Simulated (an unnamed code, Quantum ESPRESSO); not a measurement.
# MnHg (P4/mmm): electron–phonon coupling with Quantum ESPRESSO

Wanted: phonons, linewidths and couplings of MnHg (P4/mmm) from a second program. The first relaxation steps of the session are not shown, so no cell shown is the starting entry, unless a step says so.

Program: the unnamed code and Quantum ESPRESSO 7.5. Level of theory: DFT PBE, scalar-relativistic, plane waves, PAW, in the first sound run; inputs show where later runs differ. Results are calculated unless marked as measured.

## 1. The cell after earlier relaxation steps

It takes space group P4/mmm (No. 123, tetragonal). The conventional cell has a = 3.313 Å, b = 3.313 Å, c = 3.342 Å, α = 90.00°, β = 90.00°, γ = 90.00°. Nearest to Mn lie 8 Hg at 2.88 Å. Nearest to Hg lie 8 Mn at 2.88 Å. Farther neighbours are not listed.

## 2. Relaxing tightly for phonons

Residual forces and stress shift phonon frequencies, so the cell is relaxed again, with tight thresholds and the mesh and smearing of this input. Earlier relaxation steps are not shown.

input.yaml reads:

```yaml
crystal:
  lattice:
    - [3.3128643144, 0.0, 0.0]
    - [0.0, 3.3128643144, 0.0]
    - [0.0, 0.0, 3.3417998875]
  atoms:
    - { symbol: Mn, position: [0.5, 0.5, 0.5], spin: 4.29 }
    - { symbol: Hg, position: [0.0, 0.0, 0.0] }
kpoints:
  mp_grid: { grid: [10, 10, 10] }
hamiltonian:
  xc: pbe
scf:
  occupations: { method: gaussian, width: 0.15 }
output:
  forces: true
  stress: true
  eigenvalues: true
  populations: true
magnetization:
  spin_polarized: true
relax:
  adjacent_minimum: "off"
  f_tol: 0.001
  max_steps: 60
  cell: { stress_tol: 0.01 }
```

The run is started by

```console
$ dft run input.yaml --threads 4 --pin off --max-ram 8192MiB --backend cpu --events-out ev --progress --plain --runs-dir out
```

Numbers of over 12 decimals in the logs are rounded to 6 here.

The log of the run:

```text
[the first part of the log is left out]
  E_aug_tail   = 0.000960  (compensation charges beyond the density's cutoff)
  E_ewald      = -4888.269751
  E_smearing   = -0.020590  (= −TS)
  E_closure    = -0.000000  (closes the sum)
  Σ components = -17711.603692   (vs F -17711.603692, Δ=0.00e0)
--- Forces (eV/Å), atoms counted from 1 ---
  atom   1  Mn    -0.00000000     0.00000000     0.00000000
  atom   2  Hg     0.00000000     0.00000000     0.00000000
  max |Σ_I F_I| component: 1.26e-29 eV/Å
--- Stress (GPa, compression-positive) ---
       -0.003776       0.000000       0.000000
        0.000000      -0.003776       0.000000
        0.000000       0.000000       0.009836
  P = ⅓ Tr σ = 0.0008 GPa (0.008 kbar)
--- Band table (eV; the first three rows and the last of 252) ---
  k-point 0 ↑: bands = ["-99.3487", "-65.2328", "-47.7675", "-47.7668", "-47.7668", "-33.9842", "-33.9797", "-33.9797", "6.5370", "7.9103", "7.9238", "9.0409", "9.0409", "9.0627", "13.2150", "13.2330", "14.0874", "14.0874", "14.0900", "20.7848", "21.0367", "21.0367", "24.6471", "27.1661"]
  k-point 1 ↑: bands = ["-99.3487", "-65.2328", "-47.7686", "-47.7667", "-47.7667", "-33.9857", "-33.9796", "-33.9796", "6.6891", "7.9357", "7.9955", "9.0122", "9.0122", "9.0760", "13.1826", "13.2482", "14.0070", "14.0070", "14.0704", "19.6123", "21.3296", "21.3296", "25.3189", "27.3018"]
  k-point 2 ↑: bands = ["-99.3487", "-65.2326", "-47.7713", "-47.7665", "-47.7665", "-33.9895", "-33.9795", "-33.9795", "7.1051", "8.0039", "8.2286", "8.9380", "8.9380", "9.1115", "13.0957", "13.2596", "13.8151", "13.8151", "14.0188", "17.6082", "22.1484", "22.1484", "25.7780", "27.2982"]
  k-point 125 ↓: bands = ["-99.3184", "-61.0999", "-47.7444", "-47.7444", "-47.7433", "-29.9431", "-29.9417", "-29.9417", "8.1055", "8.1235", "8.1235", "9.6621", "9.6878", "14.5892", "14.5940", "14.5940", "16.4605", "18.0685", "18.0871", "21.6626", "21.6626", "21.6876", "21.6876", "21.7198"]
--- Relaxed structure (3 steps of the walk, 3 accepted, 1 SCFs on fresh bases) ---
  F+E_penalty+E_count = -17711.60369194 eV   max|allowed force component| = 6.311e-30 eV/Å   (the final SCF, on the basis selected at the relaxed cell)
  cell:  # Å, volume = 36.6127 Å³
    - [3.310559, 0, 0.0]
    - [0, 3.310559, 0.0]
    - [0.0, 0.0, 3.340636]
  atoms:
    - { symbol: Mn, position: [0.5, 0.5, 0.5] }
    - { symbol: Hg, position: [0, 0, 0.0] }
--- Löwdin populations: 2 sites ---
  site symbol       q [e]    m [muB]
     0     Mn     14.8289     4.0334
     1     Hg     19.3563     0.0098
  spilling = 0.023278 (of n_electrons = 35.000000)
```

The job ended after 15 s (4 threads of Arm Neoverse V1, shared host; peak memory 0.49 GiB; 54 s of CPU time).

Little changed from the start: no atom moved by 0.005 Å and no cell edge by 0.1 %.

This step gave:

```yaml
magnetization: 3.912 μB
absolute_magnetization: 4.166 μB
site_moments: 3.884, -0.02598 μB
pressure: 7.62e-4 GPa
volume_per_atom: 18.31 Å³
metallic_on_mesh: yes
gap_on_the_k_mesh: 0 eV
```

The largest force is now zero by symmetry and the largest stress component 0.0098 GPa.

## 3. Second program, ground state

ph.x needs a tightly converged ground state on the same k mesh; the cell is that of the step before.

This step: DFT PBE, scalar-relativistic, plane waves, GBRV ultrasoft pseudopotentials (Quantum ESPRESSO 7.5).

pw.in reads:

```
&control
   calculation = 'scf'
   prefix = 'x'
   outdir = './tmp'
   pseudo_dir = './pseudo'
   tprnfor = .true.
   tstress = .true.
/
&system
   ibrav = 6
   celldm(1) = 6.25604962
   celldm(3) = 1.00908528
   nat = 2
   ntyp = 2
   ecutwfc = 52.0
   ecutrho = 416.0
   occupations = 'smearing'
   smearing = 'fd'
   degauss = 0.00734986
   nbnd = 23
   nspin = 2
   starting_magnetization(1) = 0.285
/
&electrons
   conv_thr = 1.0d-11
   mixing_beta = 0.5
/
ATOMIC_SPECIES
 Mn     54.9380  Mn.upf
 Hg    200.5920  Hg.upf
ATOMIC_POSITIONS crystal
 Mn     0.500000000   0.500000000   0.500000000
 Hg     0.000000000   0.000000000   0.000000000
K_POINTS automatic
 6 6 6 0 0 0
```

The run is started by

```console
$ OMP_NUM_THREADS=1 mpirun -n 4 pw.x -nk 4 -in pw.in > pw.x.log
```

The log of the run:

```text
Program PWSCF v.7.5

     This program is part of the open-source Quantum ESPRESSO suite
     for quantum simulation of materials; please cite
         "P. Giannozzi et al., J. Phys.:Condens. Matter 21 395502 (2009);
         "P. Giannozzi et al., J. Phys.:Condens. Matter 29 465901 (2017);
         "P. Giannozzi et al., J. Chem. Phys. 152 154105 (2020);
     in publications or presentations arising from this work. More details at

     G-vector sticks info
     --------------------
     sticks:   dense  smooth     PW     G-vecs:    dense   smooth      PW
     Sum        1305     657    197                35393    12573    2157

     Using Slab Decomposition

     bravais-lattice index     =            6
     lattice parameter (alat)  =       6.2560  a.u.
     unit-cell volume          =     247.0748 (a.u.)^3
     number of atoms/cell      =            2
     number of atomic types    =            2
     number of electrons       =        27.00
     number of Kohn-Sham states=           23
     kinetic-energy cutoff     =      52.0000  Ry
     charge density cutoff     =     416.0000  Ry
     scf convergence threshold =      1.0E-11
     mixing beta               =       0.5000
     number of iterations used =            8  plain     mixing
     Exchange-correlation= SLA  PW   PBE  PBE
                           (   1   4   3   4   0   0   0)

     celldm(1)=   6.256050  celldm(2)=   0.000000  celldm(3)=   1.009085
     celldm(4)=   0.000000  celldm(5)=   0.000000  celldm(6)=   0.000000

     crystal axes: (cart. coord. in units of alat)
               a(1) = (   1.000000   0.000000   0.000000 )
               a(2) = (   0.000000   1.000000   0.000000 )
               a(3) = (   0.000000   0.000000   1.009085 )

     reciprocal axes: (cart. coord. in units 2 pi/alat)
               b(1) = (  1.000000  0.000000  0.000000 )
               b(2) = (  0.000000  1.000000  0.000000 )
               b(3) = (  0.000000  0.000000  0.990997 )

     PseudoPot. # 1 for Mn read from file:
     ./pseudo/Mn.upf
     Pseudo is Ultrasoft + core correction, Zval = 15.0
     Using radial grid of  859 points,  6 beta functions with:
                l(1) =   0
                l(2) =   0
                l(3) =   1
                l(4) =   1
                l(5) =   2
                l(6) =   2
     Q(r) pseudized with  8 coefficients,  rinner =    0.950   0.950   0.950
                                                       0.950   0.950

     PseudoPot. # 2 for Hg read from file:
     ./pseudo/Hg.upf
     Pseudo is Ultrasoft + core correction, Zval = 12.0
     Using radial grid of  985 points,  6 beta functions with:
                l(1) =   0
                l(2) =   0
                l(3) =   1
                l(4) =   1
                l(5) =   2
                l(6) =   2
     Q(r) pseudized with  8 coefficients,  rinner =    2.000   2.000   2.000
                                                       2.000   2.000

     atomic species   valence    mass     pseudopotential
     Mn               15.00    54.93800     Mn( 1.00)
     Hg               12.00   200.59200     Hg( 1.00)

     Starting magnetic structure
     atomic species   magnetization
     Mn              0.285
     Hg              0.000

     16 Sym. Ops., with inversion, found

   Cartesian axes

     site n.     atom                  positions (alat units)
         1        Mn     tau(   1) = (   0.5000000   0.5000000   0.5045426  )
         2        Hg     tau(   2) = (   0.0000000   0.0000000   0.0000000  )

     number of k points=    40  Fermi-Dirac smearing, width (Ry)=  0.0073
                       cart. coord. in units 2pi/alat
        k(    1) = (   0.0000000   0.0000000   0.0000000), wk =   0.0046296
        k(    2) = (   0.0000000   0.0000000   0.1651661), wk =   0.0092593
        k(    3) = (   0.0000000   0.0000000   0.3303322), wk =   0.0092593
        k(    4) = (   0.0000000   0.0000000  -0.4954983), wk =   0.0046296
        k(    5) = (   0.0000000   0.1666667   0.0000000), wk =   0.0185185
        k(    6) = (   0.0000000   0.1666667   0.1651661), wk =   0.0370370
        k(    7) = (   0.0000000   0.1666667   0.3303322), wk =   0.0370370
        k(    8) = (   0.0000000   0.1666667  -0.4954983), wk =   0.0185185
        k(    9) = (   0.0000000   0.3333333   0.0000000), wk =   0.0185185
        k(   10) = (   0.0000000   0.3333333   0.1651661), wk =   0.0370370
        k(   11) = (   0.0000000   0.3333333   0.3303322), wk =   0.0370370
        k(   12) = (   0.0000000   0.3333333  -0.4954983), wk =   0.0185185
        k(   13) = (   0.0000000  -0.5000000   0.0000000), wk =   0.0092593
        k(   14) = (   0.0000000  -0.5000000   0.1651661), wk =   0.0185185
        k(   15) = (   0.0000000  -0.5000000   0.3303322), wk =   0.0185185
        k(   16) = (   0.0000000  -0.5000000  -0.4954983), wk =   0.0092593
[...]
k(   33) = (   0.3333333  -0.5000000   0.0000000), wk =   0.0185185
        k(   34) = (   0.3333333  -0.5000000   0.1651661), wk =   0.0370370
        k(   35) = (   0.3333333  -0.5000000   0.3303322), wk =   0.0370370
        k(   36) = (   0.3333333  -0.5000000  -0.4954983), wk =   0.0185185
        k(   37) = (  -0.5000000  -0.5000000   0.0000000), wk =   0.0046296
        k(   38) = (  -0.5000000  -0.5000000   0.1651661), wk =   0.0092593
        k(   39) = (  -0.5000000  -0.5000000   0.3303322), wk =   0.0092593
        k(   40) = (  -0.5000000  -0.5000000  -0.4954983), wk =   0.0046296

     Dense  grid:    35393 G-vectors     FFT dimensions: (  45,  45,  45)

     Smooth grid:    12573 G-vectors     FFT dimensions: (  30,  30,  30)

     Check: negative core charge=   -0.000017
     Generating pointlists ...
     new r_m :   0.3583 (alat units)  2.2417 (a.u.) for type    1
     new r_m :   0.3583 (alat units)  2.2417 (a.u.) for type    2

     Initial potential from superposition of free atoms

     starting charge      26.4999, renormalised to      27.0000
     Starting wfcs are   22 randomized atomic wfcs +    1 random wfcs

     Self-consistent Calculation

     iteration #  1     ecut=    52.00 Ry     beta= 0.50
     Davidson diagonalization with overlap
     ethr =  1.00E-02,  avg # of iterations =  4.9

     total energy              =    -318.80992975 Ry
     estimated scf accuracy    <       0.38343950 Ry

     total magnetization       =     3.96 Bohr mag/cell
     absolute magnetization    =     4.08 Bohr mag/cell

     iteration #  2     ecut=    52.00 Ry     beta= 0.50
[...]
16.3828  18.1955  25.1592  25.3799  25.4429  25.6583  31.7579

          k = 0.0000-0.5000 0.0000 (  1550 PWs)   bands (ev):

[...]
23.6551  23.8851  24.2949  24.8461  24.9499  25.0784  25.4552

          k = 0.0000-0.5000 0.1652 (  1566 PWs)   bands (ev):

[...]
19.9294  21.2306  24.2548  25.1998  25.3114  25.9526  28.9951

          k = 0.0000-0.5000 0.3303 (  1564 PWs)   bands (ev):

[...]
16.3360  18.1506  25.1857  25.3736  25.4665  25.6751  31.7550

          k = 0.0000-0.5000-0.4955 (  1596 PWs)   bands (ev):

[...]
14.4257  16.7044  25.4076  25.4259  25.6162  25.8352  31.0720

          k = 0.1667 0.1667 0.0000 (  1568 PWs)   bands (ev):

[...]
k = 0.1667 0.1667 0.1652 (  1566 PWs)   bands (ev):

[...]
k = 0.1667 0.1667 0.3303 (  1558 PWs)   bands (ev):

[...]
k = 0.1667 0.1667-0.4955 (  1560 PWs)   bands (ev):

[...]
k = 0.1667 0.3333 0.0000 (  1563 PWs)   bands (ev):

[...]
k = 0.1667 0.3333 0.1652 (  1568 PWs)   bands (ev):

[...]
k = 0.1667 0.3333 0.3303 (  1563 PWs)   bands (ev):

[...]
k = 0.1667 0.3333-0.4955 (  1558 PWs)   bands (ev):

[...]
k = 0.1667-0.5000 0.0000 (  1572 PWs)   bands (ev):

[...]
k = 0.1667-0.5000 0.1652 (  1560 PWs)   bands (ev):

[...]
k = 0.1667-0.5000 0.3303 (  1564 PWs)   bands (ev):

[...]
k = 0.1667-0.5000-0.4955 (  1568 PWs)   bands (ev):

[...]
k = 0.3333 0.3333 0.0000 (  1576 PWs)   bands (ev):

[...]
k = 0.3333 0.3333-0.4955 (  1554 PWs)   bands (ev):

[...]
k = 0.3333-0.5000 0.0000 (  1576 PWs)   bands (ev):

[...]
k = 0.3333-0.5000 0.1652 (  1564 PWs)   bands (ev):

[...]
k = 0.3333-0.5000 0.3303 (  1558 PWs)   bands (ev):

[...]
k = 0.3333-0.5000-0.4955 (  1568 PWs)   bands (ev):

[...]
k =-0.5000-0.5000 0.0000 (  1596 PWs)   bands (ev):

[...]
k =-0.5000-0.5000 0.1652 (  1560 PWs)   bands (ev):

[...]
k =-0.5000-0.5000 0.3303 (  1572 PWs)   bands (ev):

[...]
k =-0.5000-0.5000-0.4955 (  1568 PWs)   bands (ev):

[...]
------ SPIN DOWN ----------

[...]
k = 0.0000 0.0000-0.4955 (  1558 PWs)   bands (ev):

[...]
k = 0.0000 0.1667-0.4955 (  1566 PWs)   bands (ev):

[...]
k = 0.0000 0.3333-0.4955 (  1570 PWs)   bands (ev):

[...]
k = 0.0000-0.5000 0.0000 (  1550 PWs)   bands (ev):

[...]
k = 0.0000-0.5000 0.1652 (  1566 PWs)   bands (ev):

[...]
k = 0.0000-0.5000 0.3303 (  1564 PWs)   bands (ev):

[...]
k = 0.0000-0.5000-0.4955 (  1596 PWs)   bands (ev):

[...]
k = 0.1667 0.1667 0.1652 (  1566 PWs)   bands (ev):

[...]
k = 0.1667 0.1667 0.3303 (  1558 PWs)   bands (ev):

[...]
k = 0.1667 0.1667-0.4955 (  1560 PWs)   bands (ev):

[...]
k = 0.1667 0.3333 0.0000 (  1563 PWs)   bands (ev):

[...]
k = 0.1667 0.3333 0.1652 (  1568 PWs)   bands (ev):

[...]
k = 0.1667 0.3333 0.3303 (  1563 PWs)   bands (ev):

[...]
k = 0.1667 0.3333-0.4955 (  1558 PWs)   bands (ev):

[...]
k = 0.1667-0.5000 0.0000 (  1572 PWs)   bands (ev):

[...]
k = 0.1667-0.5000 0.1652 (  1560 PWs)   bands (ev):

[...]
k = 0.1667-0.5000 0.3303 (  1564 PWs)   bands (ev):

[...]
k = 0.1667-0.5000-0.4955 (  1568 PWs)   bands (ev):

[...]
k = 0.3333 0.3333 0.0000 (  1576 PWs)   bands (ev):

[...]
k = 0.3333 0.3333 0.1652 (  1563 PWs)   bands (ev):

[...]
k = 0.3333 0.3333 0.3303 (  1564 PWs)   bands (ev):

[...]
k = 0.3333 0.3333-0.4955 (  1554 PWs)   bands (ev):

[...]
k = 0.3333-0.5000 0.0000 (  1576 PWs)   bands (ev):

[...]
17.9974  19.6262  25.1344  25.6891  25.7644  26.4654  32.2623

          k = 0.3333-0.5000 0.1652 (  1564 PWs)   bands (ev):

[...]
17.8402  19.7684  22.1101  23.1974  26.1343  26.5916  31.8581

          k = 0.3333-0.5000 0.3303 (  1558 PWs)   bands (ev):

[...]
17.2403  20.0282  20.2550  20.5136  23.7070  24.2522  34.4193

          k = 0.3333-0.5000-0.4955 (  1568 PWs)   bands (ev):

[...]
17.2822  18.5600  20.3142  21.9293  21.9803  21.9849  36.1093

          k =-0.5000-0.5000 0.0000 (  1596 PWs)   bands (ev):

   -63.3141 -32.1658 -32.1658 -32.1469   5.5091   5.8733   6.3633   6.3633
     7.3626  10.4105  12.4715  12.4715  14.4111  15.2175  15.2175  15.7753
    17.0982  18.4481  25.5356  25.5356  25.5406  26.7133  31.6974

          k =-0.5000-0.5000 0.1652 (  1560 PWs)   bands (ev):

   -63.3138 -32.1654 -32.1654 -32.1514   5.5826   6.2157   6.2160   6.2160
     7.3687  10.6045  12.4452  12.4452  14.6893  15.7647  15.7647  15.7834
    16.7971  18.4471  23.0751  24.3044  24.3044  24.7624  32.9080

          k =-0.5000-0.5000 0.3303 (  1572 PWs)   bands (ev):

   -63.3134 -32.1647 -32.1647 -32.1604   5.7310   5.9475   5.9475   6.9628
     7.3809  11.3163  12.3674  12.3674  15.3678  15.6001  15.7996  17.2741
    17.2741  18.6367  20.3270  21.8770  21.9110  21.9110  35.9431

          k =-0.5000-0.5000-0.4955 (  1568 PWs)   bands (ev):

   -63.3131 -32.1649 -32.1643 -32.1643   5.8061   5.8239   5.8239   7.3610
     7.3870  12.3174  12.3220  12.3220  14.1235  15.7900  15.8077  19.4294
    19.4294  19.4295  19.4295  19.4882  19.4963  19.8410  39.3038

     the Fermi energy is    13.9023 ev

!    total energy              =    -318.94060447 Ry
     estimated scf accuracy    <          3.1E-12 Ry
     smearing contrib. (-TS)   =      -0.00380387 Ry
     internal energy E=F+TS    =    -318.93680060 Ry

     The total energy is F=E-TS. E is the sum of the following terms:
     one-electron contribution =    -118.61533336 Ry
     hartree contribution      =      78.29396574 Ry
     xc contribution           =     -65.75961817 Ry
     ewald contribution        =    -212.85581481 Ry

     total magnetization       =     3.92 Bohr mag/cell
     absolute magnetization    =     4.17 Bohr mag/cell

     convergence has been achieved in  13 iterations

     Forces acting on atoms (cartesian axes, Ry/au):

     atom    1 type  1   force =     0.00000000    0.00000000    0.00000000
     atom    2 type  2   force =     0.00000000    0.00000000    0.00000000

     Total force =     0.000000     Total SCF correction =     0.000000

     Computing stress (Cartesian axis) and pressure

          total   stress  (Ry/bohr**3)                   (kbar)     P=        0.33
   0.00000562   0.00000000   0.00000000            0.83        0.00        0.00
   0.00000000   0.00000562   0.00000000            0.00        0.83        0.00
   0.00000000   0.00000000  -0.00000450            0.00        0.00       -0.66

     Writing all to output data dir ./tmp/x.save/ :
     XML data file, charge density, pseudopotentials, collected wavefunctions

   JOB DONE.
```

Numbers from this step:

```
pressure      : 0.03333 GPa
magnetization : 3.92 μB
```

With these potentials, mesh and smearing the cell is at 0.033 GPa.

[end of part 1 of 4]

[Logs are printed without paths, hosts, clocks, repeated set-up lines and the standing remarks that a program may print on its own settings, such as how far it seeks lower states.]

[Hosts, paths, dates, database ids (printed as entryN), source tags and the programs' standing remarks are cut or masked in the printed files.]
